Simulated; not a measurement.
# Phonon-limited resistivity of Ir-Rh-Ir stack of (111) layers, part 2 of 3

Wanted: the electron–phonon coupling λ, α²F(ω) and the phonon-limited resistivity of Ir-Rh-Ir stack of (111) layers, on meshes from cheap to dear.

DFT PBEsol, scalar-relativistic, plane waves, PAW; PAW set soft_1.

So far. Step 3 (Relaxing tightly for phonons): Little changed from the start: no atom moved by 0.005 Å and no cell edge by 0.1 %.

**4. Phonons by linear response: q 2×2×1, k 8×8×1**

Before any scattering is computed, the phonons show whether the structure is a minimum.

input.yaml

```yaml
crystal:
  lattice:
    - [2.6448755799, -2.8415e-06, 0.0]
    - [-1.3224353291, 2.2905308628, 0.0]
    - [0.0, 0.0, 32.5757230251]
  atoms:
    - { symbol: Ir, position: [0.0, 0.0, 0.1696018655] }
    - { symbol: Rh, position: [0.3333333333, 0.6666666667, 0.2361860086] }
    - { symbol: Ir, position: [0.6666666667, 0.3333333333, 0.3027701518] }
  periodic: [true, true, false]
kpoints:
  mp_grid: { grid: [8, 8, 1] }
hamiltonian:
  xc: pbesol
  pseudopotentials: { kind: paw, paw: { folder: soft_1 }, xc_functional: pbe }
scf:
  occupations: { method: methfessel_paxton, width: 0.2 }
output:
  eigenvalues: true
phonons:
  method: dfpt
  qmesh: [2, 2, 1]
  temperatures: { t_max: 1000, t_step: 50 }
  qpath:
    path:
      - [0.0, 0.0, 0.0]
      - [0.5, 0.0, 0.0]
      - [0.33333333, 0.33333333, 0.0]
      - [0.0, 0.0, 0.0]
    npoints: 10
```

Launch:

```sh
> dft run input.yaml --threads 4 --pin off --max-ram 12288MiB --backend cpu --events-out ev --progress --plain --runs-dir out
```

Numbers of over 12 decimals in the logs are rounded to 6 here.

What it wrote:

```text
Warning: crystal.symmetry: narrowed to the stabiliser of the run's FFT grids — unitary ops 12 → 6. A phonons.method: dfpt run fills in the rows of the dynamical matrix that it does not solve by its symmetry operations, which is exact only for operations that map its FFT grids onto themselves: filled in by any other, the frequencies could depend on the order in which like atoms are typed, or, by more than the grids' own error, on where the crystal sits among the grids' points. Excluded: 6 operations. The run can therefore solve more perturbations, solve them on more k-points, or both, and cost more. [rest of the remark cut]
[...]
Crystal: 3 atoms, lattice volume = 197.349 Å³
Basis set: ecut = 420 eV, 3955 PW (Γ), exchange–correlation on 36×36×450 points (8 copies of the dense FFT grid, shifted against one another)
Bands: 31, of which v1, the nominal top of the filled ones, is band 26 counted from 1 (25 counted from 0)
Symmetry: 12 space group operations
k-points: 10 of 64 (irreducible under 6 space group operations, time reversal used)
[...]
SCF iter   1: F=—  HF=-29939.288452 eV  |F-HF|=—  |Δ(HF+E_count)|=         —  Δρ=5.96e-2  dr2=1.23e1  ethr=3.10e-3  ⟨swp⟩=15.2  Hψ=5553  notcnv=0  defer=10
automatic band count: the SCF goes on with 36 bands, as 31 were too few: they end inside the smearing window of the response
[...]
SCF iter   2: F=—  HF=-29938.733688 eV  |F-HF|=—  |Δ(HF+E_count)|=   5.55e-1  S|Δr|=    0.00e0  Δρ=3.20e-2  dr2=7.20e0  ethr=3.10e-3  ⟨swp⟩=4.2  Hψ=1093  notcnv=0  defer=29
[...]
SCF iter  14: F=-29937.743240 eV  HF=-29937.743240 eV  |F-HF|=1.82e-11  |Δ(HF+E_count)|=   2.92e-9  S|Δr|=    0.00e0  Δρ=4.12e-8  dr2=1.89e-12  ethr=1.00e-12  ⟨swp⟩=28.8  Hψ=3666  notcnv=0
SCF 1 converged in 14 iterations: F = -29937.743240 eV  dr2 = 1.89e-12
[...]
phonons: the bands overlap, so this run is a metal and interpolates without the dipole-dipole term. If the crystal is really an insulator or semiconductor, its LO-TO splitting is missing
NSCF: frozen V_eff on 10 k-points
[...]
DFPT response loops at q = (0, 0, 0) (fractional): preconditioner auto → none (partly filled bands, converged f_vac=0.740); β = 0.50; Broyden in place of MSR1
[...]
SCF converged after 14 iterations
Stability not checked: this state was not tested for a lower state beside it, because cold or Methfessel-Paxton smearing, or corrected tetrahedra, fill the levels in a way that the test cannot read (fill_not_monotonic; see scf.lower_state_search)
Free energy (F): -29937.743240 eV
[...]
Internal energy: -29937.727946 eV  (E = F + TS)
E sigma→0 (E₀):  -29937.739416 eV
Entropy (-TS):   -0.015293 eV (-5.098 meV/atom)
Fermi energy:    -5.458130 eV
[...]
--- Band table (eV; the first three rows and the last of 10) ---
  k-point 0: bands = [... 22 lower, -8.5430, -6.6039, -6.6039, -6.5894, -5.5200, -5.5200, -5.1448, -4.7436, ... 6 higher]
  k-point 1: bands = [... 22 lower, -7.9905, -7.5636, -6.8836, -6.7478, -6.4991, -5.5586, -4.7571, -4.4053, ... 6 higher]
  k-point 2: bands = [... 22 lower, -7.2998, -7.1970, -6.4826, -6.2644, -6.0278, -5.6811, -4.7608, -2.9783, ... 6 higher]
  k-point 9: bands = [... 22 lower, -7.1695, -6.4370, -5.4303, -5.3549, -4.9742, 0.3646, 1.1029, 1.7744, ... 6 higher]
  ° read free of the cell's end (the report's vacuum.weakly_bound_levels)
  °? not known for the slab's own: over its row's bound_up_to_ev there, or no deeper under its free states than its continued_xc_part_ev in size
--- Phonons (Γ-DFPT): 6 representative perturbations + reference (Σ response iterations 35) ---
  ASR residual: 9.053e-5 → 0.000e0 eV/Å²; symmetrization residual: 1.015e-4 eV/Å²
  The last average, over the group as it would stand without the narrowing to the FFT grids, took up to 1.601e-5 eV/Å² of the zone centre's force constants
  ASR residual per site (eV/Å²): 2.20e-5 9.05e-5 1.02e-5
  Γ frequencies (cm⁻¹): 0.00 0.00 0.00 58.88 58.88 119.33 139.45 139.45 247.12
--- Phonons (arbitrary-q DFPT): 2 irreducible q on the 2×2×1 mesh ---
  q = [0.0000, 0.0000, 0.0000] (star 1, of the zone-centre solve; hermiticity 5.57e-6, symmetrization 2.78e-6, taken by the last average 8.78e-7): -0.00 0.00 0.00 58.88 58.88 119.33 139.45 139.45 247.12
  q = [0.0000, -0.5000, 0.0000] (star 3, 9 solved perturbations in 267 linear systems a pass and spin channel, the states on 34 of 64 k-point pairs; hermiticity 3.02e-6, symmetrization 1.45e-6, taken by the last average 1.34e-6): 98.73 118.61 121.31 124.47 156.29 177.10 183.84 206.64 270.93
  sum rule: each row above includes the acoustic sum rule's correction from the zone centre's row sums; it moved no ω² by more than (0.49 cm⁻¹)²
  mesh force constants: q→R imaginary residual 1.15e-17; ASR residual 9.053e-5 → 0.000e0 eV/Å²; symmetrization residual 1.776e-14 eV/Å²
  interpolated dispersion: 31 rows × 9 modes
  density of states and harmonic sums: on the 28×28×1 q-mesh, interpolated from the force constants of a 2×2×1 supercell (no non-analytic term)
  largest difference from the sums on the solved wave vectors: F 1.46e-1 eV, S 2.11e-4 and C_V 6.43e-5 eV/K
  zero-point energy: 0.082941 eV/cell   skipped modes (ω ≤ 0): 3   left out of the sums: 4.25e-4 of the cell's modes: C_V's classical limit lies that fraction below 3 k_B per atom; for a crystal, a wire or a layer, F and S can be off by more, and a phonons.interpolated_qmesh denser along its periods is the remedy for the sampling
```

Run time: 1.9 min. Hardware: 4 threads of Arm Neoverse V2, shared host; peak memory 1 GiB; 7.3 min of CPU time.

The column dr2 measures how far the density is from self-consistency, as an energy; F and HF (Harris–Foulkes) agree once it is small.

This step gave:

- zero point energy: 0.08294 eV/cell
- share of imaginary modes in the plain interpolation between solved wavevectors: 0
- highest frequency, solved or plainly interpolated: 270.9 cm⁻¹

Solved on the 2×2×1 mesh alone; all other wavevectors are interpolated. The phonon branches at the labelled points (cm⁻¹):

| point | branch 1 | branch 2 | branch 3 | branch 4 | branch 5 | branch 6 | branch 7 | branch 8 | branch 9 |
| --- | --- | --- | --- | --- | --- | --- | --- | --- | --- |
| Γ | 0 | 0 | 0 | 59 | 59 | 119 | 140 | 140 | 247 |
| halfway | 66 | 88 | 98 | 112 | 135 | 138 | 158 | 213 | 221 |
| M | 99 | 119 | 121 | 124 | 156 | 177 | 184 | 207 | 271 |
| halfway | 102 | 116 | 131 | 140 | 158 | 179 | 200 | 202 | 262 |
| K | 111 | 111 | 134 | 166 | 166 | 166 | 196 | 239 | 239 |
| halfway | 74 | 104 | 108 | 113 | 145 | 146 | 171 | 214 | 223 |
| Γ | 0 | 0 | 0 | 59 | 59 | 119 | 140 | 140 | 247 |

The phonon branches as a text plot (rows in cm⁻¹):

```
    265 |               ************
    254 |             **            ****     **
    243 |*****                          *****  *****       ******
    231 |     ****  **                  *  **            **
    220 |         **                 ***            *****
    209 |         ***************** *        **   ****
    198 |       **                ****************    ***
    186 |                 *********               **
    175 |     **        *******    *****   ****     **   **
    164 |         ********          ****************  ***  **
    152 |   ******  **    ********** ***   ****   **     **
    141 |*****    **               **        *****  **     ******
    130 |         **        *****************  *****  ***
    119 |*********    ****************            ****   ********
    107 |     ************         ************************
     96 |         ****  ***********            ***    *****
     85 |   ********  **                          **  *******
     73 |   ******  **                              **     *****
     62 |*******  **                                  *****  ****
     51 |       **                                         **
     40 |   ****                                         **  ***
     28 | **                                               *****
     17 | ****
      6 |***                                                 ****
         Γ                   M           K                      Γ
```

Among the solved wavevectors the lowest mode, translations apart, is 58.9 cm⁻¹, so these are real on this k mesh.

**5. Resistivity: q 2×2×1, k 8×8×1, scattering 12×12×1**

A first run on coarse meshes.

Changes to input.yaml since step 4:

```diff
@@ -30 +30,6 @@
     npoints: 10
+  electrical_resistivity:
+    mesh: [12, 12, 1]
+    temperatures: [20.0, 50.0, 77.0, 100.0, 150.0, 200.0, 300.0, 400.0, 600.0, 800.0]
+  superconductivity: { mesh: [12, 12, 1], eliashberg_equations: false }
+  electron_occupations: "off"
```

What it wrote:

```text
[...]
Crystal: 3 atoms, lattice volume = 197.349 Å³
Basis set: ecut = 420 eV, 3955 PW (Γ), exchange–correlation on 36×36×450 points (8 copies of the dense FFT grid, shifted against one another)
Bands: 31, of which v1, the nominal top of the filled ones, is band 26 counted from 1 (25 counted from 0)
Symmetry: 12 space group operations
k-points: 10 of 64 (irreducible under 6 space group operations, time reversal used)
[...]
SCF iter   1: F=—  HF=-29939.288452 eV  |F-HF|=—  |Δ(HF+E_count)|=         —  Δρ=5.96e-2  dr2=1.23e1  ethr=3.10e-3  ⟨swp⟩=15.2  Hψ=5553  notcnv=0  defer=10
[...]
SCF iter  14: F=-29937.743240 eV  HF=-29937.743240 eV  |F-HF|=1.82e-11  |Δ(HF+E_count)|=   2.92e-9  S|Δr|=    0.00e0  Δρ=4.12e-8  dr2=1.89e-12  ethr=1.00e-12  ⟨swp⟩=28.8  Hψ=3666  notcnv=0
SCF 1 converged in 14 iterations: F = -29937.743240 eV  dr2 = 1.89e-12
[...]
Bands: 36, of which v1, the nominal top of the filled ones, is band 26 counted from 1 (25 counted from 0)
k-points: 10 of 64
SCF iter   1: F=—  HF=-29939.288452 eV  |F-HF|=—  |Δ(HF+E_count)|=         —  Δρ=5.96e-2  dr2=1.23e1  ethr=3.10e-3  ⟨swp⟩=15.2  Hψ=3167  notcnv=0  defer=10
[...]
SCF iter  14: F=-29937.743240 eV  HF=-29937.743240 eV  |F-HF|=1.13e-10  |Δ(HF+E_count)|=   2.92e-9  S|Δr|=    0.00e0  Δρ=4.07e-8  dr2=1.85e-12  ethr=1.00e-12  ⟨swp⟩=4.9  Hψ=1133  notcnv=0
SCF 2 converged in 14 iterations: F = -29937.743240 eV  dr2 = 1.85e-12
[...]
SCF converged after 14 iterations
[...]
Free energy (F): -29937.743240 eV
[...]
Internal energy: -29937.727946 eV  (E = F + TS)
E sigma→0 (E₀):  -29937.739416 eV
Entropy (-TS):   -0.015293 eV (-5.098 meV/atom)
Fermi energy:    -5.458130 eV
[...]
--- Band table (eV; the first three rows and the last of 10) ---
  k-point 0: bands = [... 22 lower, -8.5430, -6.6039, -6.6039, -6.5894, -5.5200, -5.5200, -5.1448, -4.7436, ... 6 higher]
  k-point 1: bands = [... 22 lower, -7.9905, -7.5636, -6.8836, -6.7478, -6.4991, -5.5586, -4.7571, -4.4053, ... 6 higher]
  k-point 2: bands = [... 22 lower, -7.2998, -7.1970, -6.4826, -6.2644, -6.0278, -5.6811, -4.7608, -2.9783, ... 6 higher]
  k-point 9: bands = [... 22 lower, -7.1695, -6.4370, -5.4303, -5.3549, -4.9742, 0.3646, 1.1029, 1.7744, ... 6 higher]
  ° read free of the cell's end (the report's vacuum.weakly_bound_levels)
[...]
ASR residual: 6.451e-5 → 0.000e0 eV/Å²; symmetrization residual: 9.737e-7 eV/Å²
[...]
ASR residual per site (eV/Å²): 2.02e-5 6.45e-5 2.02e-5
  Γ frequencies (cm⁻¹): 0.00 0.00 0.00 58.88 58.88 119.33 139.45 139.45 247.12
--- Phonons (arbitrary-q DFPT): 2 irreducible q on the 2×2×1 mesh ---
[...]
interpolated dispersion: 31 rows × 9 modes
[...]
--- Electrical resistivity: potentials and phonons of a 2×2×1 supercell ---
  scattering by harmonic phonons alone, with no dipole-dipole term; scattering by other electrons, impurities, surfaces and spin disorder is left out, and so is spin–orbit coupling
  the resistivity is that of a variational response, whose dependence on the energy is improved iteratively
  tensors lie in the sheet's plane, the Hall coefficient along its normal; that, the resistivity and the plasma energy are of the whole cell, vacuum included; the cell is 32.576 Å high
  at the Fermi level of each mesh (of a tensor half of its trace):
           mesh   spin    states/(eV spin)  plasma energy (eV)         λ      λ_tr    ħω_log (meV)
        12×12×1                     2.6678              4.3709    0.5768    0.7227          15.973
          6×6×1                     1.8966              4.0286    0.4819    0.6410          16.684
          3×3×1                    29.6831             16.7842    7.4481   10.5706          19.182
  resistivity on the deck's mesh, µΩ·cm:
     T (K)       trace/2  mesh converged            xx            yy            zz    lowest order   relaxation time
     20.00     4.4438e-2              no     4.4438e-2     4.4438e-2      0.0000e0       8.7128e-2         5.5525e-2
     50.00      1.9009e0              no      1.9009e0      1.9009e0      0.0000e0        2.5862e0          1.9698e0
     77.00      5.6543e0              no      5.6543e0      5.6543e0      0.0000e0        6.5990e0          5.6815e0
    100.00      9.2889e0              no      9.2889e0      9.2889e0      0.0000e0        1.0219e1          9.2174e0
    150.00      1.6896e1              no      1.6896e1      1.6896e1      0.0000e0        1.7810e1          1.6598e1
    200.00      2.3921e1              no      2.3921e1      2.3921e1      0.0000e0        2.5061e1          2.3423e1
    300.00      3.7167e1              no      3.7167e1      3.7167e1      0.0000e0        3.9104e1          3.6295e1
    400.00      4.9873e1              no      4.9873e1      4.9873e1      0.0000e0        5.2714e1          4.8636e1
    600.00      7.4322e1              no      7.4322e1      7.4322e1      0.0000e0        7.8931e1          7.2369e1
    800.00      9.7984e1              no      9.7984e1      9.7984e1      0.0000e0        1.0440e2          9.5383e1
  sheet resistance at 20 K: 0.1364 Ω
  mean free path at 20 K (of a tensor half of its trace): 4455 nm by what each carries, 3384 by the Fermi surface alone
  sheet resistance at 50 K: 5.835 Ω
[...]
sheet resistance at 77 K: 17.36 Ω
[...]
sheet resistance at 100 K: 28.51 Ω
[...]
sheet resistance at 150 K: 51.87 Ω
[...]
sheet resistance at 200 K: 73.43 Ω
[...]
sheet resistance at 300 K: 114.1 Ω
[...]
sheet resistance at 400 K: 153.1 Ω
[...]
sheet resistance at 600 K: 228.2 Ω
[...]
sheet resistance at 800 K: 300.8 Ω
[...]
the resistivity times a path that all electrons share, by the Fermi surface of the deck's mesh alone (half of the trace): 1.504e-15 Ω·m²
  not converged in the mesh (λ; λ_tr; the resistivity at 20 K by 27.51 %; the resistivity at 50 K by 7.40 %; the resistivity at 77 K by 5.91 %; the resistivity at 100 K by 12.92 %; the resistivity at 150 K by 19.95 %; the resistivity at 200 K by 23.94 %; the resistivity at 300 K by 26.48 %; the resistivity at 400 K by 28.07 %; the resistivity at 600 K by 29.12 %; the resistivity at 800 K by 30.13 %): between neighbou [...]
  vibrations of 4 cells: unjudged by the run; compare a larger repeat
  the changes of the potential over all sites missed a rigid shift's by 0.24 % (the site terms' by 0.01 %)
  between the force constants' wavevectors the phonons are obtained by Fourier interpolation alone: phonons.electron_occupations is off
--- Superconductivity: potentials and phonons of a 2×2×1 supercell ---
  pairing by harmonic phonons, in the closed forms alone; spin fluctuations are left out, and so is spin–orbit coupling
           mesh         λ    ħω_log (meV)  μ* declared at (meV)
        12×12×1    0.5768          15.973               18.067
          6×6×1    0.4819          16.684               18.804
          3×3×1    7.4481          19.182               21.404
  λ by the species' shares of the modes' patterns: Ir 0.4232, Rh 0.1537
  transition temperature on the deck's mesh (K), isotropic and anisotropic, restricted to the Fermi surface (FSR) and over the full bandwidth (FBW), and the last with the density of states resolved in a narrower window:
        μ*   McMillan   Allen–Dynes      iso. FSR      iso. FBW    aniso. FSR    aniso. FBW  narrow window
      0.08      4.653         4.789             -             -             -             -              -
      0.10      3.750         3.850             -             -             -             -              -
      0.12      2.938         3.010             -             -             -             -              -
      0.13      2.569         2.629             -             -             -             -              -
      0.14      2.225         2.275             -             -             -             -              -
      0.16      1.615         1.649             -             -             -             -              -
      0.20      0.718         0.731             -             -             -             -              -
  not judged without the Eliashberg equations: between neighbouring meshes, the two finest first, λ moves by 16.45 % and 1445.48 %
  vibrations of 4 cells: unjudged by the run; compare a larger repeat
[...]
```

Elapsed: 2.2 min, on 4 threads; peak memory 1.6 GiB; 8.4 min of CPU time.

Numbers from this step:

* cell height: 32.58 Å
* sheet resistance 300K: 114.1 Ω/square, mean in the plane
* resistivity at 300 K: 37.17 μΩ cm, mean of the axes, of the whole cell with its vacuum
* coupling constant λ: 0.5768
* density of states at the Fermi level: 2.668 states/eV a spin and cell
* log mean phonon energy ħω_log: 15.97 meV
* transport coupling constant λ_tr: 0.7227, 0.7227, 0 (xx, yy, zz)
* Drude plasma energy: 4.371, 4.371, 0 eV (xx, yy, zz), of the whole cell with its vacuum
* second-moment phonon energy ħω₂: 18.07 meV

The Eliashberg function α²F has structure finer than the step of the table below, so its rows give means over 1 meV, whole bins alone (the curve runs from 0.131 to 33.5 meV). Peaks (meV: height): α²F 12.2: 0.453, 13.8: 0.824, 16.7: 0.310, 19.6: 0.960, 21.4: 0.280, 24.5: 0.482, 25.3: 0.57; α²F tr 12.2: 0.629, 13.8: 1.17, 16.7: 0.555, 19.6: 1.16, 21.4: 0.521, 24.5: 0.542, 25.3: 0.718.

The Eliashberg function α²F by phonon energy; means over each step:

| phonon energy (meV) | α²F | α²F tr |
| --- | --- | --- |
| 1 | 1.4e-4 | 9.3e-5 |
| 2 | 7.2e-4 | 4.6e-4 |
| 3 | 0.00154 | 0.00121 |
| 4 | 0.00288 | 0.00262 |
| 5 | 0.00547 | 0.00561 |
| 6 | 0.00991 | 0.0102 |
| 7 | 0.0205 | 0.0174 |
| 8 | 0.0409 | 0.0294 |
| 9 | 0.0595 | 0.0431 |
| 10 | 0.0973 | 0.0813 |
| 11 | 0.137 | 0.161 |
| 12 | 0.308 | 0.433 |
| 13 | 0.352 | 0.456 |
| 14 | 0.532 | 0.736 |
| 15 | 0.215 | 0.256 |
| 16 | 0.205 | 0.279 |
| 17 | 0.152 | 0.235 |
| 18 | 0.121 | 0.157 |
| 19 | 0.280 | 0.333 |
| 20 | 0.459 | 0.657 |
| 21 | 0.191 | 0.313 |
| 22 | 0.261 | 0.410 |
| 23 | 0.130 | 0.134 |
| 24 | 0.154 | 0.150 |
| 25 | 0.305 | 0.368 |
| 26 | 0.259 | 0.289 |
| 27 | 0.0409 | 0.0446 |
| 28 | 0.177 | 0.123 |
| 29 | 0.0882 | 0.0824 |
| 30 | 0.0730 | 0.0854 |
| 31 | 0.104 | 0.132 |
| 32 | 0.0736 | 0.101 |

Of the whole cell with its vacuum, so only the sheet resistance is a property of the layer; the means are those of the plane. Resistivity, by row:

| T (K) | ρ_xx (μΩ cm) | ρ_yy | ρ_zz | ρ by Ziman's lowest order, mean | ρ by relaxation times, mean | within 2 % of the coarser mesh |
| --- | --- | --- | --- | --- | --- | --- |
| 20 | 0.04444 | 0.04444 | - | 0.08713 | 0.05552 | no |
| 50 | 1.901 | 1.901 | - | 2.586 | 1.97 | no |
| 77 | 5.654 | 5.654 | - | 6.599 | 5.682 | no |
| 100 | 9.289 | 9.289 | - | 10.22 | 9.217 | no |
| 150 | 16.9 | 16.9 | - | 17.81 | 16.6 | no |
| 200 | 23.92 | 23.92 | - | 25.06 | 23.42 | no |
| 300 | 37.17 | 37.17 | - | 39.1 | 36.3 | no |
| 400 | 49.87 | 49.87 | - | 52.71 | 48.64 | no |
| 600 | 74.32 | 74.32 | - | 78.93 | 72.37 | no |
| 800 | 97.98 | 97.98 | - | 104.4 | 95.38 | no |

By its own test the run is not converged in the mesh. λ = 0.577 and 114 Ω per square at 300 K. The run's own test puts 26 % between its two finest meshes on the component of the resistivity at 300 K that moves most, so it is not converged. By the run's own test λ moves by 16 % between its two finest scattering meshes.

(Part 2 of 3 ends here.)

[Logs are printed without paths, hosts, clocks, repeated set-up lines and the standing remarks that a program may print on its own settings, such as how far it seeks lower states.]

[Hosts, paths, dates, database ids (printed as entryN), source tags and the programs' standing remarks are cut or masked in the printed files.]
